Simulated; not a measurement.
# 3-layer 1T-PtSSe (AA) in a perpendicular field

Aim: how the 3-layer 1T-PtSSe (AA) screens a field along its normal, and what the field does to its bands. A positive field points along +c.

Calculated with an electronic-structure code; plane-wave DFT, PBE-D3(BJ), built-in PAW (set soft_1); PAW set soft_1.

## Step 1: The structure

The cell holds 9 atoms: 3 Se, 3 Pt and 3 S. Its edges and angles: a = 3.660 Å, b = 3.660 Å, c = 55.967 Å, α = 90.0°, β = 90.0°, γ = 120.0°. Regions: layer 1: 1T-PtSSe, 3 atoms (1 Se, 1 Pt and 1 S); layer 2: 1T-PtSSe, 3 atoms (1 Se, 1 Pt and 1 S); layer 3: 1T-PtSSe, 3 atoms (1 Se, 1 Pt and 1 S). Vacuum lies along c.

## Step 2: Relaxation

The starting cell is a guess, so the in-plane lattice and the atoms are relaxed first, with the slab cut off from its images along the normal.

input.yaml

```yaml
crystal:
  lattice:
    - [3.66, 0.0, 0.0]
    - [-1.83, 3.1696529779, 0.0]
    - [0.0, 0.0, 55.9672229388]
  atoms:
    - { symbol: Se, position: [0.6666666667, 0.3333333333, 0.3886203184] }
    - { symbol: Pt, position: [0.0, 0.0, 0.410561383] }
    - { symbol: S, position: [0.3333333333, 0.6666666667, 0.4265426511] }
    - { symbol: Se, position: [0.6666666667, 0.3333333333, 0.4810388337] }
    - { symbol: Pt, position: [0.0, 0.0, 0.5029798983] }
    - { symbol: S, position: [0.3333333333, 0.6666666667, 0.5189611663] }
    - { symbol: Se, position: [0.6666666667, 0.3333333333, 0.5734573489] }
    - { symbol: Pt, position: [0.0, 0.0, 0.5953984136] }
    - { symbol: S, position: [0.3333333333, 0.6666666667, 0.6113796816] }
  periodic: [true, true, false]
kpoints:
  mp_grid: { grid: [12, 12, 1] }
hamiltonian:
  xc: pbe
  dispersion: d3bj
  pseudopotentials: { kind: paw, paw: { folder: soft_1 } }
scf:
  occupations: { method: fermi_dirac, width: 0.05 }
  convergence: { dr2_threshold: 1.0e-09 }
relax:
  f_tol: 0.004
  max_steps: 90
  cell: {}
output:
  write_potential: true
  write_density: true
  volumetric_format: npy
```

On the command line:

```bash
dft run input.yaml --threads 4 --pin off --max-ram 8192MiB --backend cpu --events-out ev --progress --plain --runs-dir out
```

Numbers of over 12 decimals in the logs are rounded to 6 here.

What it wrote:

```text
Warning: relax.cell: scf.convergence.dr2_threshold = 1e-9 eV is looser than the 1.78296870239e-10 eV advised for a relaxation that steers and ends on the stress (1e-10 eV for each atom of the cell: 9, times the square of relax.cell.stress_2d_tol = 0.05 N/m over 22.5 Å (the atoms' height at the walk's start and 5 Å past either face), 2.225e-2 GPa, over a crystal's default 0.05). What an SCF threshold leaves in a stress goes as its square root, and in the free energy as the threshold itself, and one threshold admits the most on a small cell: [figures from the program's tests cut] Set scf.convergence.dr2_threshold to 1.78296870239e-10 eV or tighter. [rest of the remark cut]
Engine: dft, aarch64-unknown-linux-gnu
Pseudopotentials: kind: paw
Pseudopotential: Se, paw, valence charge 16, recommended cutoff 420 eV (normal), soft_1/Se.paw
Pseudopotential: Pt, paw, valence charge 18, recommended cutoff 420 eV (normal), soft_1/Pt.paw
Pseudopotential: S, paw, valence charge 6, recommended cutoff 420 eV (normal), soft_1/S.paw
Functional definition: PBE
  parameter kappa = 0.804
  parameter beta = 0.066725
  exchange = pbe_x(kappa = kappa, mu = beta*pi^2/3)
  correlation = pbe_c(beta = beta)
Crystal: 9 atoms, lattice volume = 649.272 Å³
Basis set: ecut = 420 eV, 12595 PW (Γ), exchange–correlation on 50×50×750 points (8 copies of the dense FFT grid, shifted against one another)
Bands: 72, of which v1, the nominal top of the filled ones, is band 60 counted from 1 (59 counted from 0)
Symmetry: 6 space group operations
Space group: P3m1 (ITA 156), of the structure as read, at distance tolerance 8.7e-5 Å
k-points: 19 of 144 (time reversal used)
Non-local potential: Se, projectors of the file, l = 0: 2, l = 1: 2, l = 2: 3, l = 3: 1
Non-local potential: Pt, projectors of the file, l = 0: 3, l = 1: 2, l = 2: 2, l = 3: 1
Non-local potential: S, projectors of the file, l = 0: 2, l = 1: 2, l = 2: 1
PAW form: soft (Blöchl's): semilocal exchange-correlation on the pseudo side does not see the compensation charge
PAW one-centre angular grid: Se, 590 points (default); XC on 64 Gauss nodes
PAW one-centre angular grid: Pt, 590 points (default); XC on 64 Gauss nodes
PAW one-centre angular grid: S, 110 points (default); XC on 64 Gauss nodes
Initial density: superposition of atomic densities (neutral atoms: chi_scale 0, normalization atom)
Initial wavefunctions: pseudopotential atomic-orbital guess
Functional: x = pbe(κ = 0.804, μ = 0.219515), c = pbe(β = 0.066725)
SCF iter   1: F=—  HF=-56695.715505 eV  |F-HF|=—  |Δ(HF+E_count)|=         —  Δρ=4.69e-2  dr2=1.70e1  ethr=3.10e-3  ⟨swp⟩=16.6  Hψ=8911  notcnv=0  defer=11
preconditioner: auto → Resta (q_TF=auto, 2.059 Å⁻¹)  ε∞=2.5  [insulator: Δε(μ)=1.289 eV  Ē_g=9.706 eV  σ=0.050 eV  W_gap=1.00  n_scr=90 (ndim 8)  ℏωp=11.8 eV  f_vac=0.715  D(μ)=0.00/eV (n_scr^D=0)  ε∞_Penn≈2.5  vacuum switching on, ρ_ref=6.8e-3 e/Å³]
SCF iter   2: F=—  HF=-56694.142054 eV  |F-HF|=—  |Δ(HF+E_count)|=    1.57e0  Δρ=2.78e-2  dr2=9.60e1  ethr=3.10e-3  ⟨swp⟩=5.0  Hψ=3910  notcnv=0  defer=90  recentre
preconditioner: auto → LDOS  [metal: Δε(μ)=0.069 eV  Ē_g=9.853 eV  σ=0.050 eV  W_gap=0.33  n_scr=90 (ndim 8)  ℏωp=11.8 eV  f_vac=0.716  D(μ)=4.50/eV (n_scr^D=18)  β→1.0]
SCF iter   3: F=—  HF=-56692.661381 eV  |F-HF|=—  |Δ(HF+E_count)|=    1.48e0  Δρ=1.67e-2  dr2=2.01e0  ethr=3.10e-3  ⟨swp⟩=4.1  Hψ=3314  notcnv=0  defer=64
SCF iter   4: F=—  HF=-56692.631197 eV  |F-HF|=—  |Δ(HF+E_count)|=   3.02e-2  Δρ=9.89e-3  dr2=1.57e0  ethr=1.68e-3  ⟨swp⟩=4.1  Hψ=2952  notcnv=0  defer=79
SCF iter   5: F=—  HF=-56692.367648 eV  |F-HF|=—  |Δ(HF+E_count)|=   2.64e-1  Δρ=2.74e-3  dr2=2.33e-1  ethr=1.31e-3  ⟨swp⟩=4.5  Hψ=2726  notcnv=0  defer=79
SCF iter   6: F=—  HF=-56692.355094 eV  |F-HF|=—  |Δ(HF+E_count)|=   1.26e-2  Δρ=1.08e-3  dr2=1.05e-1  ethr=1.94e-4  ⟨swp⟩=4.3  Hψ=2686  notcnv=0  defer=71
SCF iter   7: F=—  HF=-56692.352068 eV  |F-HF|=—  |Δ(HF+E_count)|=   3.03e-3  Δρ=4.84e-4  dr2=6.35e-2  ethr=8.79e-5  ⟨swp⟩=2.1  Hψ=1615  notcnv=0  defer=71
SCF iter   8: F=—  HF=-56692.350802 eV  |F-HF|=—  |Δ(HF+E_count)|=   1.27e-3  Δρ=3.65e-4  dr2=4.36e-2  ethr=5.29e-5  ⟨swp⟩=1.7  Hψ=1476  notcnv=0  defer=71
SCF iter   9: F=—  HF=-56692.349261 eV  |F-HF|=—  |Δ(HF+E_count)|=   1.54e-3  Δρ=2.63e-4  dr2=2.25e-2  ethr=3.63e-5  ⟨swp⟩=1.4  Hψ=1410  notcnv=0  defer=72
SCF iter  10: F=—  HF=-56692.348475 eV  |F-HF|=—  |Δ(HF+E_count)|=   7.86e-4  Δρ=2.12e-4  dr2=9.91e-3  ethr=1.88e-5  ⟨swp⟩=2.4  Hψ=1646  notcnv=0  defer=73
SCF iter  11: F=—  HF=-56692.348122 eV  |F-HF|=—  |Δ(HF+E_count)|=   3.54e-4  Δρ=6.70e-5  dr2=2.63e-4  ethr=8.26e-6  ⟨swp⟩=2.4  Hψ=1744  notcnv=0  defer=67
SCF iter  12: F=—  HF=-56692.348161 eV  |F-HF|=—  |Δ(HF+E_count)|=   3.99e-5  Δρ=3.97e-5  dr2=4.01e-5  ethr=2.19e-7  ⟨swp⟩=2.9  Hψ=2268  notcnv=0  defer=67
SCF iter  13: F=—  HF=-56692.348172 eV  |F-HF|=—  |Δ(HF+E_count)|=   1.09e-5  Δρ=1.83e-5  dr2=2.57e-5  ethr=3.34e-8  ⟨swp⟩=2.8  Hψ=2202  notcnv=0  defer=67
SCF iter  14: F=—  HF=-56692.348170 eV  |F-HF|=—  |Δ(HF+E_count)|=   2.29e-6  Δρ=6.91e-6  dr2=4.52e-6  ethr=2.14e-8  ⟨swp⟩=1.9  Hψ=1552  notcnv=0  defer=67
SCF iter  15: F=—  HF=-56692.348101 eV  |F-HF|=—  |Δ(HF+E_count)|=   6.89e-5  Δρ=4.38e-6  dr2=4.92e-7  ethr=3.77e-9  ⟨swp⟩=2.8  Hψ=2153  notcnv=0  defer=66
SCF iter  16: F=—  HF=-56692.348101 eV  |F-HF|=—  |Δ(HF+E_count)|=   3.50e-8  Δρ=2.25e-6  dr2=2.23e-7  ethr=4.10e-10  ⟨swp⟩=2.9  Hψ=2335  notcnv=0  defer=66
SCF iter  17: F=—  HF=-56692.348101 eV  |F-HF|=—  |Δ(HF+E_count)|=   2.11e-8  Δρ=1.09e-6  dr2=3.99e-8  ethr=1.86e-10  ⟨swp⟩=1.8  Hψ=1627  notcnv=0  defer=66
SCF iter  18: F=—  HF=-56692.348101 eV  |F-HF|=—  |Δ(HF+E_count)|=   4.35e-9  Δρ=5.38e-7  dr2=4.77e-9  ethr=3.33e-11  ⟨swp⟩=2.9  Hψ=2254  notcnv=0  defer=66
SCF iter  19: F=-56692.348101 eV  HF=-56692.348101 eV  |F-HF|=1.01e-8  |Δ(HF+E_count)|=   8.79e-9  Δρ=2.76e-7  dr2=6.38e-10  ethr=1.00e-12  ⟨swp⟩=11.0  Hψ=11697  notcnv=0
SCF 1 converged in 19 iterations: F = -56692.348101 eV  dr2 = 6.38e-10
  greatest PAW one-centre occupation: 1.000 electrons in one spin orbital (limit 2), on the Pt atom at site 4 (counted from 0), in its partial waves of l = 0
relax step   1: F+E_penalty+E_count = -56692.34810121 eV  Δ(F+E_penalty+E_count) = +0.000e0 eV  max|allowed force component| = 3.569e0 eV/Å  Δτ_max = 0.0000 Å  P = +23.507 N/m  Ω = 649.272 Å³  fix = [c, alpha, beta]  reactions: c +0.000 N/m  (19 SCF iters, accepted)
Crystal: 9 atoms, lattice volume = 655.959 Å³
[...]
relax step   4: F+E_penalty+E_count = -56694.26945970 eV  Δ(F+E_penalty+E_count) = -2.623e-2 eV  max|allowed force component| = 1.104e-1 eV/Å  Δτ_max = 0.1815 Å  P = +0.625 N/m  Ω = 643.404 Å³  energy of the carried Pulay correction = +5.434e-4 eV  fix = [c, alpha, beta]  reactions: c +0.000 N/m  (13 SCF iters, accepted)
[...]
relax step   5: F+E_penalty+E_count = -56694.27346412 eV  Δ(F+E_penalty+E_count) = -4.004e-3 eV  max|allowed force component| = 1.053e-2 eV/Å  Δτ_max = 0.1111 Å  P = +0.057 N/m  Ω = 648.985 Å³  energy of the carried Pulay correction = +2.648e-5 eV  fix = [c, alpha, beta]  reactions: c +0.000 N/m  (12 SCF iters, accepted)
[...]
relax step   6: F+E_penalty+E_count = -56694.27393610 eV  Δ(F+E_penalty+E_count) = -4.720e-4 eV  max|allowed force component| = 1.233e-2 eV/Å  Δτ_max = 0.0370 Å  P = -0.029 N/m  Ω = 648.501 Å³  energy of the carried Pulay correction = +7.107e-5 eV  fix = [c, alpha, beta]  reactions: c -0.000 N/m  (11 SCF iters, accepted)
[...]
relax step   7: F+E_penalty+E_count = -56694.27401202 eV  Δ(F+E_penalty+E_count) = -7.593e-5 eV  max|allowed force component| = 2.904e-3 eV/Å  Δτ_max = 0.0069 Å  P = +0.011 N/m  Ω = 648.268 Å³  energy of the carried Pulay correction = +9.264e-5 eV  fix = [c, alpha, beta]  reactions: c +0.000 N/m  (10 SCF iters, accepted)
Initial wavefunctions: pseudopotential atomic-orbital guess (no wavefunctions were taken with the density)
iter 1 solved again at ethr=1.06e-6 eV; its pass at ethr=3.10e-3 eV (dr2=1.28e-3 eV) is discarded
SCF iter   1: F=—  HF=-56694.273954 eV  |F-HF|=—  |Δ(HF+E_count)|=         —  Δρ=3.70e-6  dr2=1.55e-7  ethr=1.06e-6  ⟨swp⟩=5.6  Hψ=14996  notcnv=0
eigensolver tolerance schedule: the retry pair's looser diagonalisation over-reported the residual by 8222.34 of it (diagonalisation noise at an unbounded share of the residual, at the tolerance the schedule requests for it); recorded, not acted on — ethr = c·dr2/N_el stays at c = 1.0e-1
preconditioner: auto → LDOS  [insulator: Δε(μ)=0.161 eV  Ē_g=9.202 eV  σ=0.050 eV  W_gap=0.55  n_scr=90 (ndim 8)  ℏωp=11.8 eV  f_vac=0.724  D(μ)=1.09/eV (n_scr^D=8)  ε∞_Penn≈2.7  β→1.0]
SCF iter   2: F=—  HF=-56694.273940 eV  |F-HF|=—  |Δ(HF+E_count)|=   1.31e-5  Δρ=5.94e-6  dr2=5.03e-7  ethr=1.29e-10  ⟨swp⟩=6.4  Hψ=5570  notcnv=0
SCF iter   3: F=—  HF=-56694.273940 eV  |F-HF|=—  |Δ(HF+E_count)|=   1.17e-7  Δρ=2.22e-6  dr2=7.60e-8  ethr=1.29e-10  ⟨swp⟩=3.3  Hψ=2759  notcnv=0
SCF iter   4: F=—  HF=-56694.273940 eV  |F-HF|=—  |Δ(HF+E_count)|=   2.47e-9  Δρ=1.59e-6  dr2=4.09e-8  ethr=6.33e-11  ⟨swp⟩=2.4  Hψ=1829  notcnv=0
SCF iter   5: F=—  HF=-56694.273940 eV  |F-HF|=—  |Δ(HF+E_count)|=   1.58e-9  Δρ=1.21e-6  dr2=1.77e-8  ethr=3.41e-11  ⟨swp⟩=1.8  Hψ=1714  notcnv=0
SCF iter   6: F=—  HF=-56694.273940 eV  |F-HF|=—  |Δ(HF+E_count)|=   4.59e-9  Δρ=4.73e-7  dr2=2.85e-9  ethr=1.47e-11  ⟨swp⟩=3.1  Hψ=2563  notcnv=0
SCF iter   7: F=-56694.273940 eV  HF=-56694.273940 eV  |F-HF|=8.08e-10  |Δ(HF+E_count)|=  9.68e-10  Δρ=8.96e-8  dr2=9.91e-11  ethr=1.00e-12  ⟨swp⟩=15.5  Hψ=12053  notcnv=0
SCF 8 converged in 7 iterations: F = -56694.273940 eV  dr2 = 9.91e-11
relax step   8: F+E_penalty+E_count = -56694.27394034 eV  Δ(F+E_penalty+E_count) = +7.169e-5 eV  max|allowed force component| = 2.896e-3 eV/Å  Δτ_max = 0.0000 Å  P = -0.004 N/m  Ω = 648.268 Å³  fix = [c, alpha, beta]  reactions: c -0.000 N/m  stress off target by 4.25e-3 N/m on what of the cell is left free  SCF on the basis re-selected at this cell (its energy is not comparable with the rows above)  (7 SCF iters)
basis re-selected at this cell: Δ(F+E_penalty+E_count) = +7.169e-5 eV, ΔP = -0.016 N/m vs the last step (what re-selecting the basis moved, of the pressure what is left beyond the Pulay correction that the steps carried, after the strain that the cell walked since its last selection, with what the two solves' SCF thresholds leave and, on support functions, any second-order correction that the steps lacked; it is no m [...]
WARN: The output density's exchange-correlation potential varies sharply where the density is thin. Do not read a vacuum level from v_tot or v_xc, or from such a field of the output density. On a cell that repeats whose density bears no net charge and no dipole along the vacuum's axis use v_es (v_loc + v_h of the components); under efield.dipole_correction with no amplitude use v_es + v_field, which holds any externa [...]
SCF converged after 7 iterations
Free energy (F): -56694.273940 eV
Harris-Foulkes:  -56694.273940 eV  (|F-HF|=8.08e-10)
Internal energy: -56694.263815 eV  (E = F + TS)
E sigma→0 (E₀):  -56694.268878 eV
Entropy (-TS):   -0.010125 eV (-1.125 meV/atom)
Fermi energy:    -4.962411 eV
--- Per-component energies (eV) ---
  E_band       = -4007.495576
  E_kinetic    = 2435.165986
  E_local      = -1065103.448582  (includes V_loc(G=0)·N_el)
  E_nonlocal   = -348.510855
  E_hartree    = 530944.768553
  E_xc         = -1218.721887
  E_vxc        = -1333.266945  (∫ρ·V_xc dr)
  E_paw        = -36667.243268  (= ΣΔE_a)
  E_vpaw       = -1546.977880  (= ΣTr[D̂ρ^β])
  E_aug_tail   = 0.002308  (compensation charges beyond the density's cutoff)
  E_ewald      = 513267.362738
  E_disp       = -3.638808  (pairwise vdW)
  E_smearing   = -0.010125  (= −TS)
  E_closure    = -0.000000  (closes the sum)
  Σ components = -56694.273940   (vs F -56694.273940, Δ=0.00e0)
--- Forces (eV/Å), atoms counted from 1 ---
  atom   1  Se    -0.00000000     0.00000000    -0.00051366
  atom   2  Pt     0.00000000    -0.00000000     0.00136101
  atom   3  S      0.00000000    -0.00000000    -0.00158248
  atom   4  Se     0.00000000     0.00000000     0.00289572
  atom   5  Pt    -0.00000000     0.00000000    -0.00075214
  atom   6  S      0.00000000    -0.00000000     0.00002310
  atom   7  Se     0.00000000     0.00000000     0.00001722
  atom   8  Pt     0.00000000     0.00000000    -0.00184279
  atom   9  S      0.00000000    -0.00000000     0.00039505
  max |Σ_I F_I| component: 1.03e-6 eV/Å
--- 2D stress c σ (N/m, compression-positive) ---
       -0.004254      -0.000000      -0.000000
       -0.000000      -0.004254      -0.000000
       -0.000000      -0.000000      -0.000000
  P = ½ c Tr σ = -0.0043 N/m
--- Band table (eV; the first three rows and the last of 19) ---
  k-point 0: bands = [... 56 lower, -5.9904, -5.9794, -5.9794, -5.0010, -3.6052, -3.6052, -3.1162, -3.1162, ... 8 higher]
  k-point 1: bands = [... 56 lower, -5.9552, -5.9049, -5.5238, -4.9845, -3.9119, -3.7417, -3.5253, -3.2146, ... 8 higher]
  k-point 2: bands = [... 56 lower, -5.9703, -5.9525, -5.6816, -5.1699, -4.3494, -3.9806, -3.9144, -3.5718, ... 8 higher]
  k-point 18: bands = [... 56 lower, -7.1623, -7.0015, -6.7881, -6.4219, -4.9866, -4.4795, -4.1054, -3.7477, ... 8 higher]
  the weakly bound empty levels are not read free of the cell's end (no_gap_told)
--- Relaxed structure (7 steps of the walk, 7 accepted, 1 SCFs on fresh bases) ---
  F+E_penalty+E_count = -56694.27394034 eV   max|allowed force component| = 2.896e-3 eV/Å   (the final SCF, on the basis selected at the relaxed cell)
  cell:  # Å, volume = 648.2676 Å³
    - [3.657169, 0.0, 0]
    - [-1.828584, 3.167201, 0]
    - [0, 0, 55.9672229388]
  atoms:
    - { symbol: Se, position: [0.666667, 0.333333, 0.392169] }
    - { symbol: Pt, position: [0, 0, 0.416262] }
    - { symbol: S, position: [0.333333, 0.666667, 0.437398] }
    - { symbol: Se, position: [0.666667, 0.333333, 0.478230] }
    - { symbol: Pt, position: [0, 0, 0.501849] }
    - { symbol: S, position: [0.333333, 0.666667, 0.523128] }
    - { symbol: Se, position: [0.666667, 0.333333, 0.563857] }
    - { symbol: Pt, position: [0, 0, 0.587205] }
    - { symbol: S, position: [0.333333, 0.666667, 0.608841] }
```

Run time: 5.1 min. Hardware: 4 threads of Arm Neoverse V1, shared host; peak memory 1.7 GiB; 20 min of CPU time.

Relaxation path:

```
step  energy less that of the first step (eV)  largest force component (eV/Å)  volume (Å³)
   1                                   0.0000                          3.5688       649.27
   2                                  -1.7695                          0.6907       655.96
   3                                  -1.8951                          0.2133       638.77
   4                                  -1.9214                          0.1104       643.40
   5                                  -1.9254                          0.0105       648.98
   6                                  -1.9258                          0.0123       648.50
   7                                  -1.9259                          0.0029       648.27
  8*                                  -1.9258                          0.0029       648.27
```

Relaxation steps marked * repeat the geometry before them on a plane-wave basis chosen anew for their cell, so energy and pressure can jump there.

Forces are held to the 6 operations that the run works with; a distortion that breaks them can't arise in this run.

```
cell as run  before  after  change
      a (Å)   3.660  3.657  -0.1 %
      b (Å)   3.660  3.657  -0.1 %
```

The atoms that moved most (Å, along periodic axes as changes of fractional coordinates times the final cell, across vacuum about the mean position):

```
atom     dx     dy      dz  length
  S3  0.000  0.000   0.608   0.608
 Se7  0.000  0.000  -0.537   0.537
 Pt8  0.000  0.000  -0.459   0.459
 Pt2  0.000  0.000   0.319   0.319
  S6  0.000  0.000   0.233   0.233
 Se1  0.000  0.000   0.199   0.199
 Se4  0.000  0.000  -0.157   0.157
  S9  0.000  0.000  -0.142   0.142
```

Numbers from this step:

```
energy at zero smearing : -56694.2689 eV
```

The lattice constant a goes from 3.660 to 3.657 Å.

(Part 1 of 3 ends here.)

[Logs are printed without paths, hosts, clocks, repeated set-up lines and the standing remarks that a program may print on its own settings, such as how far it seeks lower states.]

[Hosts, paths, dates, database ids (printed as entryN), source tags and the programs' standing remarks are cut or masked in the printed files.]

[Maps of the electrostatic potential energy from the program leave out the sawtooth potential of an applied field or a dipole correction, so their vacuum need not be flat; planar profiles and work functions include it.]
